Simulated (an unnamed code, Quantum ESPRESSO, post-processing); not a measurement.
# Ballistic transmission: B chain with one P atom in line, part 4 of 4

Wanted: the transmission near the Fermi level and the conductance of this junction: B chain with one P atom in line.

Quantum ESPRESSO 7.5; plane-wave DFT, PBEsol, GBRV ultrasoft pseudopotentials; cross-check by the unnamed code with PAW datasets.

So far. Step 2 (Self-consistent run): The run needed 19 iterations to bring the estimated error under 1e-07 Ry; the largest force on any atom, held or free, is 1.42 eV/Å. Step 3 (The open system): At no point does T exceed the number of channels.

## Step 5: Cross-check with the unnamed code

As a check, the same structure is run in the unnamed code.

Level of this step: plane-wave DFT, PBEsol, unnamed-code PAW (unnamed code).

Input file input.yaml:

```yaml
crystal:
  lattice:
    - [7.5, 0.0, 0.0]
    - [0.0, 7.5, 0.0]
    - [0.0, 0.0, 20.613]
  atoms:
    - { symbol: B, position: [0.5, 0.5, 0.0] }
    - { symbol: B, position: [0.5, 0.5, 0.0751952651] }
    - { symbol: B, position: [0.5, 0.5, 0.1503905302] }
    - { symbol: B, position: [0.5, 0.5, 0.2255857954] }
    - { symbol: B, position: [0.5, 0.5, 0.3007810605] }
    - { symbol: B, position: [0.5, 0.5, 0.3759763256] }
    - { symbol: P, position: [0.5, 0.5, 0.4624023674] }
    - { symbol: B, position: [0.5, 0.5, 0.5488284093] }
    - { symbol: B, position: [0.5, 0.5, 0.6240236744] }
    - { symbol: B, position: [0.5, 0.5, 0.6992189395] }
    - { symbol: B, position: [0.5, 0.5, 0.7744142046] }
    - { symbol: B, position: [0.5, 0.5, 0.8496094698] }
    - { symbol: B, position: [0.5, 0.5, 0.9248047349] }
kpoints:
  mp_grid: { grid: [1, 1, 4] }
hamiltonian:
  xc: pbesol
scf:
  occupations: { method: fermi_dirac, width: 0.1 }
  convergence: { dr2_threshold: 1.0e-08 }
output:
  transmission:
    leads: [[0, 1]]
    e_range: [-2.0, 2.0]
    de: 0.05
    kmesh: [1, 1]
    reduced_basis: true
  write_potential: true
  write_density: true
  volumetric_format: npy
```

Launch:

```console
$ dft run input.yaml --threads 2 --pin off --max-ram 4096MiB --backend cpu --events-out ev --progress --plain --runs-dir out
```

Numbers of over 12 decimals in the logs are rounded to 6 here.

What it wrote:

```text
Engine: dft, aarch64-unknown-linux-gnu
Pseudopotentials: kind: paw
Pseudopotential: B, paw, valence charge 3, recommended cutoff 420 eV (normal), B.paw
Pseudopotential: P, paw, valence charge 5, recommended cutoff 420 eV (normal), P.paw
Functional definition: PBEsol
  exchange = pbesol_x
  correlation = pbesol_c
Crystal: 13 atoms, lattice volume = 1159.481 Å³
Basis set: ecut = 420 eV, 22733 PW (Γ)
Bands: 34, of which v1, the nominal top of the filled ones, is band 21 counted from 1 (20 counted from 0)
Symmetry: 16 space group operations
Space group: P4/mmm (ITA 123), of the structure as read, at distance tolerance 1.1e-4 Å
k-points: 3 of 4
Non-local potential: B, projectors of the file, l = 0: 2, l = 1: 2, l = 2: 1
Non-local potential: P, projectors of the file, l = 0: 2, l = 1: 2, l = 2: 2
PAW form: soft (Blöchl's): semilocal exchange-correlation on the pseudo side does not see the compensation charge
PAW frozen core: B, regenerated for the run's functional, and the local potential with it (the file was generated under x = pbe(κ = 0.804, μ = 0.219515), c = pbe(β = 0.066725))
PAW frozen core: P, regenerated for the run's functional, and the local potential with it (the file was generated under x = pbe(κ = 0.804, μ = 0.219515), c = pbe(β = 0.066725))
PAW one-centre angular grid: B, 110 points (default); XC on 64 Gauss nodes
PAW one-centre angular grid: P, 110 points (default); XC on 64 Gauss nodes
Initial density: superposition of atomic densities (neutral atoms: chi_scale 0, normalization atom), corrected by the library's trained network
Initial wavefunctions: pseudopotential atomic-orbital guess
Functional: x = pbesol(κ = 0.804, μ = 0.123457), c = pbesol(β = 0.046)
SCF iter   1: F=—  HF=-2548.325476 eV  |F-HF|=—  |Δ(HF+E_count)|=         —  Δρ=2.80e-3  dr2=1.95e-1  ethr=1.77e-3  ⟨swp⟩=18.7  Hψ=834  notcnv=0  defer=2
preconditioner: auto → LDOS  [insulator: Δε(μ)=0.253 eV  Ē_g=7.032 eV  σ=0.100 eV  W_gap=0.55  n_scr=74 (ndim 8)  ℏωp=7.0 eV  f_vac=0.665  D(μ)=6.50/eV (n_scr^D=18)  ε∞_Penn≈2.0  β→1.0]
SCF iter   2: F=—  HF=-2548.365013 eV  |F-HF|=—  |Δ(HF+E_count)|=   3.95e-2  Δρ=7.59e-4  dr2=1.76e-2  ethr=4.76e-4  ⟨swp⟩=4.3  Hψ=216  notcnv=0  defer=5
SCF iter   3: F=—  HF=-2548.362695 eV  |F-HF|=—  |Δ(HF+E_count)|=   2.32e-3  Δρ=2.12e-4  dr2=1.72e-3  ethr=4.28e-5  ⟨swp⟩=2.7  Hψ=165  notcnv=0  defer=5
SCF iter   4: F=—  HF=-2548.362675 eV  |F-HF|=—  |Δ(HF+E_count)|=   2.00e-5  Δρ=8.06e-5  dr2=1.30e-4  ethr=4.20e-6  ⟨swp⟩=2.3  Hψ=142  notcnv=0  defer=5
SCF iter   5: F=—  HF=-2548.362696 eV  |F-HF|=—  |Δ(HF+E_count)|=   2.12e-5  Δρ=2.43e-5  dr2=1.23e-5  ethr=3.17e-7  ⟨swp⟩=2.3  Hψ=161  notcnv=0  defer=5
SCF iter   6: F=—  HF=-2548.362700 eV  |F-HF|=—  |Δ(HF+E_count)|=   4.47e-6  Δρ=8.46e-6  dr2=2.43e-6  ethr=2.99e-8  ⟨swp⟩=2.7  Hψ=164  notcnv=0  defer=5
SCF iter   7: F=—  HF=-2548.362584 eV  |F-HF|=—  |Δ(HF+E_count)|=   1.17e-4  Δρ=1.19e-6  dr2=3.53e-8  ethr=5.94e-9  ⟨swp⟩=2.7  Hψ=164  notcnv=0  defer=5
SCF iter   8: F=-2548.362584 eV  HF=-2548.362584 eV  |F-HF|=1.41e-9  |Δ(HF+E_count)|=   2.10e-8  Δρ=3.04e-7  dr2=2.03e-9  ethr=2.44e-11  ⟨swp⟩=14.7  Hψ=401  notcnv=0
SCF 1 converged in 8 iterations: F = -2548.362584 eV  dr2 = 2.03e-9
  greatest PAW one-centre occupation: 0.769 electrons in one spin orbital (limit 2), on the P atom at site 6 (counted from 0), in its partial waves of l = 0
transmission: 26 of 156 steps passed
transmission: 52 of 156 steps passed
[...]
transmission: 156 of 156 steps passed
WARN: The output density's exchange-correlation potential varies sharply where the density is thin. Do not read a vacuum level from v_tot or v_xc, or from such a field of the output density. On a cell that repeats whose density bears no net charge and no dipole along the vacuum's axis use v_es (v_loc + v_h of the components); under efield.dipole_correction with no amplitude use v_es + v_field, which holds any externa [...]
SCF converged after 8 iterations
Free energy (F): -2548.362584 eV
Harris-Foulkes:  -2548.362584 eV  (|F-HF|=1.41e-9)
Internal energy: -2548.140937 eV  (E = F + TS)
E sigma→0 (E₀):  -2548.251760 eV
Entropy (-TS):   -0.221647 eV (-17.050 meV/atom)
Fermi energy:    -4.406020 eV
--- Per-component energies (eV) ---
  E_band       = -353.405091
  E_kinetic    = 590.454612
  E_local      = -2564.046175  (includes V_loc(G=0)·N_el)
  E_nonlocal   = 194.937791
  E_hartree    = 968.606877
  E_xc         = -409.824546
  E_vxc        = -470.856018  (∫ρ·V_xc dr)
  E_paw        = -1460.868846  (= ΣΔE_a)
  E_vpaw       = -41.109368  (= ΣTr[D̂ρ^β])
  E_aug_tail   = -0.000031  (compensation charges beyond the density's cutoff)
  E_ewald      = 132.376755
  E_core_change = 0.222627  (= ΣΔE_core)
  E_smearing   = -0.221647  (= −TS)
  E_closure    = 0.000000  (closes the sum)
  Σ components = -2548.362584   (vs F -2548.362584, Δ=0.00e0)
--- Band table (eV) ---
  k-point 0: bands = [... 17 lower, -5.1269, -5.1269, -4.2929, -4.2929, -4.2256, -4.2256, -2.6767, -2.6767, ... 9 higher]
  k-point 1: bands = [... 17 lower, -5.0164, -5.0164, -4.5583, -4.5583, -3.9151, -3.9151, -3.0941, -3.0941, ... 9 higher]
  k-point 2: bands = [... 17 lower, -4.8543, -4.8543, -4.7718, -4.7718, -3.5757, -3.5757, -3.4754, -3.4754, ... 9 higher]
--- Transmission ---
  basis      : 497 plane waves across, 26 finite elements along
  points     : 1, standing for a mesh of 1 x 1
  energies   : 81 from -2.000000 to 2.000000 eV about the Fermi level, 0.050000 eV apart; the leads are filled to 0.000000 eV, and channels, transmission and decay are at 0.000000 eV
  crystal 0  : B1, at the sites [0, 1], period 1.5500 Å, over 18.60 Å; its Hamiltonian steps by up to 19.9 meV
    offset         : up to 0.0000 Å between an atom of the period and one for which it stands
    channels       : 2.000000e0 a spin
    conductance    : none, the energies end too early or step too widely for 300 K: set another output.transmission.e_range or a lower de, or, where they end at an eighth of basis.ecutwfc, a higher one
  junction   : crystal 0 to crystal 0, -0.20 to 18.86 Å
    transmission   : 1.943643e0 a spin
    error estimate : 1.323881e-4 a spin from the reduction of the transverse basis, at the most 3.250779e-4 at -0.900000 eV
    conductance    : none, the energies end too early or step too widely for 300 K: set another output.transmission.e_range or a lower de, or, where they end at an eighth of basis.ecutwfc, a higher one
```

Elapsed: 26 s, on 2 threads of Arm Neoverse V1, shared host; peak memory 1 GiB.

Numbers from this step:

```
free energy                                  : -2548.3626 eV
energy at zero smearing                      : -2548.2518 eV
smearing term TS                             : 0.2216 eV
Fermi energy                                 : -4.406 eV
symmetry operations                          : 16
transmission at the Fermi level, one spin    : 1.944
step of the lead's Hamiltonian over a period : 19.9 meV
```

Per spin. Table of transmission by energy, zero at the Fermi level:

| energy (eV) | transmission |
| --- | --- |
| -2.00 | 0 |
| -1.85 | 0 |
| -1.70 | 0 |
| -1.60 | 0 |
| -1.45 | 0 |
| -1.30 | 0 |
| -1.15 | 0 |
| -1.05 | 0 |
| -0.90 | 0.824 |
| -0.75 | 1.45 |
| -0.60 | 1.68 |
| -0.50 | 1.78 |
| -0.35 | 1.87 |
| -0.20 | 1.92 |
| -0.05 | 1.94 |
| 0.00 | 1.94 |
| 0.05 | 1.95 |
| 0.20 | 1.95 |
| 0.35 | 1.94 |
| 0.50 | 1.94 |
| 0.60 | 1.93 |
| 0.75 | 1.93 |
| 0.90 | 1.93 |
| 1.05 | 1.93 |
| 1.15 | 1.93 |
| 1.30 | 1.93 |
| 1.45 | 1.93 |
| 1.60 | 1.94 |
| 1.70 | 1.94 |
| 1.85 | 1.94 |
| 2.00 | 1.94 |

Per spin. The open channels by energy, zero at the Fermi level:

| energy (eV) | open channels |
| --- | --- |
| -2.00 | 0 |
| -1.85 | 0 |
| -1.70 | 0 |
| -1.60 | 0 |
| -1.45 | 0 |
| -1.30 | 0 |
| -1.15 | 0 |
| -1.05 | 0 |
| -0.90 | 2 |
| -0.75 | 2 |
| -0.60 | 2 |
| -0.50 | 2 |
| -0.35 | 2 |
| -0.20 | 2 |
| -0.05 | 2 |
| 0.00 | 2 |
| 0.05 | 2 |
| 0.20 | 2 |
| 0.35 | 2 |
| 0.50 | 2 |
| 0.60 | 2 |
| 0.75 | 2 |
| 0.90 | 2 |
| 1.05 | 2 |
| 1.15 | 2 |
| 1.30 | 2 |
| 1.45 | 2 |
| 1.60 | 2 |
| 1.70 | 2 |
| 1.85 | 2 |
| 2.00 | 2 |

The unnamed code finds T = 1.94 against pwcond's 1.94.

## Step 6: All levels side by side

All levels:

| step | T at the Fermi level (per spin) | conductance (G0) | r.m.s. T(E) from the first | CPU time of the step (s) | peak memory (GiB) |
| --- | --- | --- | --- | --- | --- |
| unnamed code | 1.944 | - | 0 | 49.55 | 1.047 |
| pwcond | 1.943 | 1.943 | 0.05377 | - | - |
| pwcond, changed setting | 1.943 | 1.943 | 0.05384 | - | - |

Per spin. The transmission by energy, zero at the Fermi level:

| energy (eV) | unnamed code | pwcond | pwcond, changed setting |
| --- | --- | --- | --- |
| -2.00 | 0 | 0 | 0 |
| -1.90 | 0 | 0 | 0 |
| -1.70 | 0 | 0 | 0 |
| -1.60 | 0 | 0 | 0 |
| -1.40 | 0 | 0 | 0 |
| -1.30 | 0 | 0 | 0 |
| -1.20 | 0 | 0 | 0 |
| -1.00 | 0 | 0.0699 | 0.0707 |
| -0.90 | 0.824 | 1.06 | 1.06 |
| -0.80 | 1.33 | 1.46 | 1.46 |
| -0.60 | 1.68 | 1.75 | 1.75 |
| -0.50 | 1.78 | 1.81 | 1.81 |
| -0.30 | 1.89 | 1.89 | 1.89 |
| -0.20 | 1.92 | 1.91 | 1.91 |
| -0.10 | 1.94 | 1.93 | 1.93 |
| 0.00 | 1.94 | 1.94 | 1.94 |
| 0.10 | 1.95 | 1.95 | 1.95 |
| 0.20 | 1.95 | 1.96 | 1.96 |
| 0.30 | 1.94 | 1.97 | 1.97 |
| 0.50 | 1.94 | 1.98 | 1.98 |
| 0.60 | 1.93 | 1.99 | 1.99 |
| 0.80 | 1.93 | 1.92 | 1.92 |
| 0.90 | 1.93 | 1.93 | 1.93 |
| 1.00 | 1.93 | 1.94 | 1.94 |
| 1.20 | 1.93 | 1.94 | 1.94 |
| 1.30 | 1.93 | 1.94 | 1.94 |
| 1.40 | 1.93 | 1.94 | 1.94 |
| 1.60 | 1.94 | 1.94 | 1.94 |
| 1.70 | 1.94 | 1.94 | 1.94 |
| 1.90 | 1.94 | 1.94 | 1.94 |
| 2.00 | 1.94 | 1.94 | 1.94 |

## Step 7: The arithmetic

G = 1.94 × 77.48 µS = 151 µS a cell, a resistance of 6.64 kΩ.

## Step 8: Results

```json
{"conductance from T at the Fermi level, a cell (G₀ = 2e²/h)": "1.94 G₀", "lead channels per spin": "2.00", "the same conductance by the unnamed code": "1.94 G₀"}
```

The junction conducts 1.94 G₀ a cell at the Fermi level (PBEsol, GBRV ultrasoft). At the Fermi level the junction passes 97 % of what the leads offer, nearly all. At the Fermi level pwcond and the unnamed code differ by 0.053 %, a close match. Over -2 to 2 eV, T lies between 0 and 2.0 per spin. The geometry is as built, not relaxed, and the leads are short.

[Logs are printed without paths, hosts, clocks, repeated set-up lines and the standing remarks that a program may print on its own settings, such as how far it seeks lower states.]

[Hosts, paths, dates, database ids (printed as entryN), source tags and the programs' standing remarks are cut or masked in the printed files.]

[Maps of the electrostatic potential energy from the unnamed code leave out the sawtooth potential of an applied field or a dipole correction, so their vacuum need not be flat; planar profiles and work functions include it.]
